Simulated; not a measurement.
# Calculated records

(BP)2(SiC)2 [001] superlattice, started as zinc blende: phonons and vibrational spectra. The structure is orthorhombic, space group Pmm2 (No. 25). The conventional cell has a = 3.150 Å, b = 3.153 Å, c = 8.949 Å, α = 90.00°, β = 90.00°, γ = 90.00°. Nearest to B lie 2 C at 1.79 Å and 2 P at 1.96 Å. Nearest to B lie 4 P at 1.93 to 1.94 Å. C has 4 Si at 1.87 to 1.94 Å nearest. Nearest to C lie 2 B at 1.79 Å and 2 Si at 1.87 Å. P has 4 B at 1.94 to 1.96 Å nearest. P has 2 B at 1.93 Å and 2 Si at 2.20 Å nearest. Farther neighbours are not listed. The calculation used DFT PBEsol, scalar-relativistic, plane waves, PAW, with cutoff 420 eV, 12×12×4 k-mesh, Gaussian occupations, smearing width 0.01 eV in one of its runs. The space group (within 0.01 Å) is Pmm2, the volume per atom is 11.1 Å³ and the gap on the k-mesh is 0.0543 eV. The highest optical mode at the zone centre (no LO-TO term) is 864 cm⁻¹. The lowest optical zone-centre mode is 189 cm⁻¹ and the imaginary modes at Γ (the only wavevector solved) are none. It took 1 run, 86 s in all on 8 threads of Arm Neoverse V1, shared host (the runs of this entry). The structure is stable against zone-centre distortions, since no mode there is imaginary; runs at other wavevectors are not part of this account. Without the field, the optical modes at Γ span 189 to 864 cm⁻¹. The structure was built from a prototype and need not be the compound's stable phase. The starting cell was built on a prototype and not taken from a measurement, so the phase need not exist. These are harmonic frequencies at zero temperature: anharmonic shifts, linewidths and thermal expansion are left out.

```
B C P Si
1.0
     2.22976    2.22976    0.00000
    -2.22704    2.22704    0.00000
     0.00000    0.00000    8.94892
B C P Si
2 2 2 2
Cartesian
  0.0000 0.0000 -0.2137
  0.0014 2.2284 2.0930
  1.1149 1.1149 5.7538
  -1.1135 1.1135 7.8905
  1.1149 1.1149 0.9547
  -1.1135 1.1135 3.2123
  0.0000 0.0000 4.7510
  0.0014 2.2284 6.8796
```

[Logs are printed without paths, hosts, clocks, repeated set-up lines and the standing remarks that a program may print on its own settings, such as how far it seeks lower states.]

[Hosts, paths, dates, database ids (printed as entryN), source tags and the programs' standing remarks are cut or masked in the printed files.]
